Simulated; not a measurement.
# Hybrid functionals on random alloy of the tetragonal HfO2 with Si on Hf sites line, x = 0.0312 (96 atoms)

What does exact exchange change in random alloy of the tetragonal HfO2 with Si on Hf sites line, x = 0.0312 (96 atoms)?

Main program and level: unnamed code; Kohn-Sham DFT, PBE, PAW (set soft_2), plane waves.

## (1) Set-up

The cell holds 96 atoms: 31 Hf, 64 O and 1 Si. Cell: a = 10.132 Å, b = 10.132 Å, c = 10.437 Å, α = 90.0°, β = 90.0°, γ = 90.0°. It derives from HfO2 (tetragonal HfO2 with Si on Hf sites) and SiO2, repeated 2×2×2. Tetragonal HfO2 with Si on Hf sites: 96 atoms, 1 of 32 Hf sites given to Si at random, cell and internal coordinates interpolated linearly between the end members (Vegard's rule); not relaxed, displaced by a Gaussian of 0.02 Å. Lattice constants are starting values near those of PBE.

Before any run, some limits are plain. The host structure and its lattice constant were typed by rule, without a check against the phase diagram. Sampling is at Γ alone, for a cell whose shortest periodic width is 10 Å. Spin–orbit coupling is left out, which matters for the levels of the heavy elements.

## (2) Plane-wave single point

This run is the reference for what follows, at a cutoff of 420 eV.

The input, input.yaml:

```yaml
crystal:
  lattice:
    - [10.13202, 0.0, 0.0]
    - [0.0, 10.13202, 0.0]
    - [0.0, 0.0, 10.4373]
  atoms:
    - { symbol: Hf, position: [0.25321, 0.37379, 0.12399] }
    - { symbol: Hf, position: [0.24788, 0.12671, 0.37059] }
    - { symbol: O, position: [0.12844, 0.9985, 0.02561] }
    - { symbol: O, position: [0.12451, 0.00289, 0.27105] }
    - { symbol: O, position: [0.37436, 0.99924, 0.47717] }
    - { symbol: O, position: [0.37283, 0.99966, 0.22332] }
    - { symbol: Hf, position: [8.0e-05, 0.12615, 0.12289] }
    - { symbol: Hf, position: [0.00226, 0.37678, 0.37596] }
    - { symbol: O, position: [0.37678, 0.24865, 0.02476] }
    - { symbol: O, position: [0.37315, 0.24947, 0.27602] }
    - { symbol: O, position: [0.12363, 0.24922, 0.47368] }
    - { symbol: O, position: [0.12333, 0.24868, 0.22498] }
    - { symbol: Hf, position: [0.24779, 0.37546, 0.62818] }
    - { symbol: Hf, position: [0.25146, 0.12462, 0.8733] }
    - { symbol: O, position: [0.12353, 0.00334, 0.5251] }
    - { symbol: O, position: [0.12374, 0.00038, 0.77902] }
    - { symbol: O, position: [0.37524, 0.00122, 0.97558] }
    - { symbol: O, position: [0.3743, 0.99774, 0.72433] }
    - { symbol: Hf, position: [0.99959, 0.12616, 0.62661] }
    - { symbol: Hf, position: [0.00184, 0.37556, 0.8767] }
    - { symbol: O, position: [0.37351, 0.25247, 0.52598] }
    - { symbol: O, position: [0.37441, 0.25096, 0.77486] }
    - { symbol: O, position: [0.12723, 0.253, 0.97919] }
    - { symbol: O, position: [0.12224, 0.24715, 0.72403] }
    - { symbol: Hf, position: [0.25032, 0.87673, 0.1256] }
    - { symbol: Hf, position: [0.24601, 0.6244, 0.37659] }
    - { symbol: O, position: [0.12545, 0.5015, 0.02457] }
    - { symbol: O, position: [0.1246, 0.50037, 0.27579] }
    - { symbol: O, position: [0.37539, 0.50023, 0.47371] }
    - { symbol: O, position: [0.37575, 0.50024, 0.22716] }
    - { symbol: Hf, position: [0.00237, 0.62537, 0.12428] }
    - { symbol: Hf, position: [0.99874, 0.87584, 0.37515] }
    - { symbol: O, position: [0.37432, 0.75009, 0.02381] }
    - { symbol: O, position: [0.37638, 0.74912, 0.27735] }
    - { symbol: O, position: [0.1258, 0.75117, 0.4729] }
    - { symbol: O, position: [0.12533, 0.75146, 0.22317] }
    - { symbol: Hf, position: [0.24947, 0.87506, 0.62237] }
    - { symbol: Si, position: [0.25062, 0.62667, 0.87335] }
    - { symbol: O, position: [0.12569, 0.49741, 0.52493] }
    - { symbol: O, position: [0.12181, 0.50221, 0.77578] }
    - { symbol: O, position: [0.37495, 0.49847, 0.97744] }
    - { symbol: O, position: [0.37888, 0.49633, 0.72737] }
    - { symbol: Hf, position: [0.00321, 0.62567, 0.6227] }
    - { symbol: Hf, position: [0.0017, 0.87464, 0.87384] }
    - { symbol: O, position: [0.37257, 0.75109, 0.52652] }
    - { symbol: O, position: [0.37377, 0.75103, 0.77281] }
    - { symbol: O, position: [0.12658, 0.75009, 0.97464] }
    - { symbol: O, position: [0.1248, 0.75172, 0.72644] }
    - { symbol: Hf, position: [0.75105, 0.37527, 0.12515] }
    - { symbol: Hf, position: [0.75122, 0.12546, 0.37631] }
    - { symbol: O, position: [0.62439, 0.99519, 0.02699] }
    - { symbol: O, position: [0.62932, 0.00087, 0.27481] }
    - { symbol: O, position: [0.87473, 0.99976, 0.47503] }
    - { symbol: O, position: [0.87279, 0.99898, 0.22309] }
    - { symbol: Hf, position: [0.50049, 0.12441, 0.12595] }
    - { symbol: Hf, position: [0.49966, 0.37695, 0.37541] }
    - { symbol: O, position: [0.87932, 0.24626, 0.02376] }
    - { symbol: O, position: [0.87678, 0.25499, 0.27452] }
    - { symbol: O, position: [0.62509, 0.24955, 0.47755] }
    - { symbol: O, position: [0.62443, 0.25134, 0.22439] }
    - { symbol: Hf, position: [0.74749, 0.37562, 0.62596] }
    - { symbol: Hf, position: [0.75255, 0.12478, 0.87382] }
    - { symbol: O, position: [0.62611, 0.00048, 0.52554] }
    - { symbol: O, position: [0.62486, 0.00229, 0.77571] }
    - { symbol: O, position: [0.87876, 0.00219, 0.97626] }
    - { symbol: O, position: [0.87179, 0.00119, 0.72581] }
    - { symbol: Hf, position: [0.5016, 0.12706, 0.62423] }
    - { symbol: Hf, position: [0.50163, 0.37389, 0.87875] }
    - { symbol: O, position: [0.87237, 0.24652, 0.52184] }
    - { symbol: O, position: [0.87324, 0.24779, 0.77875] }
    - { symbol: O, position: [0.62436, 0.24735, 0.97714] }
    - { symbol: O, position: [0.62384, 0.24756, 0.72668] }
    - { symbol: Hf, position: [0.75123, 0.87414, 0.1277] }
    - { symbol: Hf, position: [0.75025, 0.62819, 0.37596] }
    - { symbol: O, position: [0.62808, 0.50022, 0.02266] }
    - { symbol: O, position: [0.62983, 0.49892, 0.27462] }
    - { symbol: O, position: [0.87362, 0.4996, 0.47547] }
    - { symbol: O, position: [0.8754, 0.5013, 0.22843] }
    [... 12 atom lines left out ...]
    - { symbol: Hf, position: [0.50165, 0.62805, 0.62645] }
    - { symbol: Hf, position: [0.50175, 0.87327, 0.87334] }
    - { symbol: O, position: [0.87216, 0.75243, 0.52451] }
    - { symbol: O, position: [0.87776, 0.74846, 0.77416] }
    - { symbol: O, position: [0.62519, 0.75182, 0.97512] }
    - { symbol: O, position: [0.62542, 0.75003, 0.72534] }
kpoints:
  mp_grid: { grid: [1, 1, 1] }
hamiltonian:
  xc: pbe
scf:
  occupations: { method: gaussian, width: 0.05 }
output:
  forces: true
  stress: true
  populations: true
  dos:
    method: { smearing: { sigma: 0.08 } }
    de: 0.1
    projected: { site_lists: { Hf: [Hf], O: [O], Si: [Si] } }
  eigenvalues: true
  write_density: true
  write_potential: true
  volumetric_format: npy
```

On the command line:

```sh
$ dft run input.yaml --threads 4 --pin off --max-ram 15872MiB --backend cpu --events-out ev --progress --plain --runs-dir out
```

Numbers of over 12 decimals in the logs are rounded to 6 here.

Log:

```text
Engine: dft, aarch64-unknown-linux-gnu
Pseudopotentials: kind: paw
Pseudopotential: Hf, paw, valence charge 26, recommended cutoff 420 eV (normal), Hf.paw
Pseudopotential: O, paw, valence charge 6, recommended cutoff 420 eV (normal), O.paw
Pseudopotential: Si, paw, valence charge 4, recommended cutoff 420 eV (normal), Si.paw
[... 5 lines on functional and potentials left out ...]
Crystal: 96 atoms, lattice volume = 1071.471 Å³
Basis set: ecut = 420 eV, 20943 PW (Γ), exchange–correlation on 144×144×144 points (8 copies of the dense FFT grid, shifted against one another)
Bands: 717, of which v1, the nominal top of the filled ones, is band 597 counted from 1 (596 counted from 0)
Symmetry: 1 space group operations
Space group: P1 (ITA 1), of the structure as read, at distance tolerance 1.0e-4 Å
k-points: 1
[... 7 lines on functional and potentials left out ...]
Initial density: superposition of atomic densities (neutral atoms: chi_scale 0, normalization atom), corrected by the library's trained network
Initial wavefunctions: pseudopotential atomic-orbital guess
Functional: x = pbe(κ = 0.804, μ = 0.219515), c = pbe(β = 0.066725)
SCF iter   1: F=—  HF=-524474.331317 eV  |F-HF|=—  |Δ(HF+E_count)|=         —  Δρ=4.70e-3  dr2=3.59e-1  ethr=1.77e-3  ⟨swp⟩=5.0  Hψ=2172  notcnv=0  defer=57
preconditioner: auto → Resta (q_TF=auto, 2.778 Å⁻¹)  ε∞=5.5  [insulator: Δε(μ)=2.730 eV  Ē_g=17.992 eV  σ=0.050 eV  W_gap=1.00  n_scr=388 (ndim 8)  ℏωp=38.2 eV  f_vac=0.059  D(μ)=0.00/eV (n_scr^D=0)  ε∞_Penn≈5.5]
SCF iter   2: F=—  HF=-524474.280546 eV  |F-HF|=—  |Δ(HF+E_count)|=   5.08e-2  Δρ=2.47e-3  dr2=8.40e-2  ethr=3.01e-5  ⟨swp⟩=2.0  Hψ=1018  notcnv=0  defer=113
SCF iter   3: F=—  HF=-524474.267937 eV  |F-HF|=—  |Δ(HF+E_count)|=   1.26e-2  Δρ=1.12e-3  dr2=1.80e-2  ethr=7.03e-6  ⟨swp⟩=2.0  Hψ=1075  notcnv=0  defer=113
SCF iter   4: F=—  HF=-524474.264567 eV  |F-HF|=—  |Δ(HF+E_count)|=   3.37e-3  Δρ=3.42e-4  dr2=1.33e-3  ethr=1.51e-6  ⟨swp⟩=2.0  Hψ=1076  notcnv=0  defer=113
SCF iter   5: F=—  HF=-524474.264537 eV  |F-HF|=—  |Δ(HF+E_count)|=   3.01e-5  Δρ=2.10e-4  dr2=4.09e-4  ethr=1.12e-7  ⟨swp⟩=2.0  Hψ=1297  notcnv=0  defer=113
SCF iter   6: F=—  HF=-524474.264514 eV  |F-HF|=—  |Δ(HF+E_count)|=   2.24e-5  Δρ=5.12e-5  dr2=2.54e-5  ethr=3.43e-8  ⟨swp⟩=2.0  Hψ=1077  notcnv=0  defer=113
SCF iter   7: F=—  HF=-524474.264889 eV  |F-HF|=—  |Δ(HF+E_count)|=   3.75e-4  Δρ=2.68e-5  dr2=7.62e-6  ethr=2.13e-9  ⟨swp⟩=2.0  Hψ=1193  notcnv=0  defer=113
SCF iter   8: F=—  HF=-524474.264891 eV  |F-HF|=—  |Δ(HF+E_count)|=   1.24e-6  Δρ=1.09e-5  dr2=1.14e-6  ethr=6.38e-10  ⟨swp⟩=2.0  Hψ=1200  notcnv=0  defer=113
SCF iter   9: F=—  HF=-524474.264891 eV  |F-HF|=—  |Δ(HF+E_count)|=   6.14e-7  Δρ=4.23e-6  dr2=1.67e-7  ethr=9.51e-11  ⟨swp⟩=2.0  Hψ=1200  notcnv=0  defer=113
SCF iter  10: F=-524474.264891 eV  HF=-524474.264891 eV  |F-HF|=9.31e-10  |Δ(HF+E_count)|=   9.12e-8  Δρ=2.05e-6  dr2=4.48e-8  ethr=8.38e-12  ⟨swp⟩=16.0  Hψ=6473  notcnv=0
SCF 1 converged in 10 iterations: F = -524474.264891 eV  dr2 = 4.48e-8
  greatest PAW one-centre occupation: 0.999 electrons in one spin orbital (limit 2), on the Hf atom at site 73 (counted from 0), in its partial waves of l = 0
SCF converged after 10 iterations
Free energy (F): -524474.264891 eV
Harris-Foulkes:  -524474.264891 eV  (|F-HF|=9.31e-10)
Internal energy: -524474.264891 eV  (E = F + TS)
E sigma→0 (E₀):  -524474.264891 eV
Fermi energy:    15.825577 eV
--- Per-component energies (eV) ---
  E_band       = 776.695151
  E_kinetic    = 24323.209248
  E_local      = -186259.969954  (includes V_loc(G=0)·N_el)
  E_nonlocal   = -35441.421006
  E_hartree    = 85291.116080
  E_xc         = -14083.548721
  E_vxc        = -14334.247745  (∫ρ·V_xc dr)
  E_paw        = -225365.225322  (= ΣΔE_a)
  E_vpaw       = 41906.758266  (= ΣTr[D̂ρ^β])
  E_aug_tail   = 0.160345  (compensation charges beyond the density's cutoff)
  E_ewald      = -172938.585562
  E_smearing   = -0.000000  (= −TS)
  E_closure    = 0.000000  (closes the sum)
  Σ components = -524474.264891   (vs F -524474.264891, Δ=0.00e0)
--- Forces (eV/Å), atoms counted from 1 ---
  atom   1  Hf    -0.70924204     0.10837752     0.09287611
  atom   2  Hf    -0.00955251    -0.32138906     0.70606795
  atom   3  O     -0.45438265     0.31924968    -0.05489124
  atom   4  O     -0.31759823    -0.54775194     0.67984387
  atom   5  O      0.00431093     0.11008739    -0.70927483
  atom   6  O      0.51834010     0.24601906     0.37190422
  atom   7  Hf     0.19541310    -0.64640690     0.32961187
  atom   8  Hf    -0.76707233    -0.22316616    -0.21965162
  atom   9  O     -0.02657527     0.36821725     0.18566650
  atom  10  O      0.34939160     0.32512271    -0.16622613
  atom  11  O      0.08452661     0.09031698     0.12201995
  atom  12  O      0.59450291     0.50790143    -0.09511062
  atom  13  Hf     1.04472870    -0.21768712    -0.15175677
  atom  14  Hf     0.06529535    -0.20792154     0.52621085
[...]
atom  95  O     -0.04430515    -0.37922155    -0.22019768
  atom  96  O     -0.17019790     0.29710411     0.27120794
  max |Σ_I F_I| component: 1.96e-5 eV/Å
--- Stress (GPa, compression-positive) ---
        2.407113       0.195681       0.357006
        0.195681       2.452936       0.084062
        0.357006       0.084062       1.853465
  P = ⅓ Tr σ = 2.2378 GPa (22.378 kbar)
--- Band table (eV) ---
  k-point 0: bands = ["-45.9272", "-45.9025", "-45.8941", "-45.8901", [... 701 levels ...], "23.0490", "23.0691", "23.1488", "23.1621", "23.1729", "23.2728", "23.3103", "23.3856", "23.3986", "23.4364", "23.4396", "23.4694"]
--- Löwdin populations: 96 sites ---
  site symbol       q [e]
     0     Hf     24.5427
     1     Hf     24.5507
     2      O      6.6742
[...]
95      O      6.6625
  spilling = 0.002574 (of n_electrons = 1194.000000)
```

Wall time 42 s (4 threads of Arm Neoverse V2, shared host); peak memory 2.1 GiB; 2.7 min of CPU time.

Reading the cycles: dr2 is the Hartree energy of the density residual (eV), the measure of convergence; HF is the Harris–Foulkes estimate of the energy, which meets the free energy F at convergence.

The run gave:

```
free energy                                      : -524474.2649 eV
free energy per atom                             : -5463.2736 eV/atom
SCF cycles                                       : 10
pressure                                         : 2.238 GPa
r.m.s. force component                           : 0.5161 eV/Å
longest force                                    : 3.034 eV/Å
Fermi energy                                     : 15.83 eV
gap (highest filled to lowest empty level) : 2.432 eV
spilling of the projection                       : 0.002574
```

The r.m.s. force component of 0.52 eV/Å and the pressure of 2.2 GPa set the scale for the differences below.

(Part 1 of 4 ends here.)

[Logs are printed without paths, hosts, clocks, repeated set-up lines and the standing remarks that a program may print on its own settings, such as how far it seeks lower states.]

[Hosts, paths, dates, database ids (printed as entryN), source tags and the programs' standing remarks are cut or masked in the printed files.]
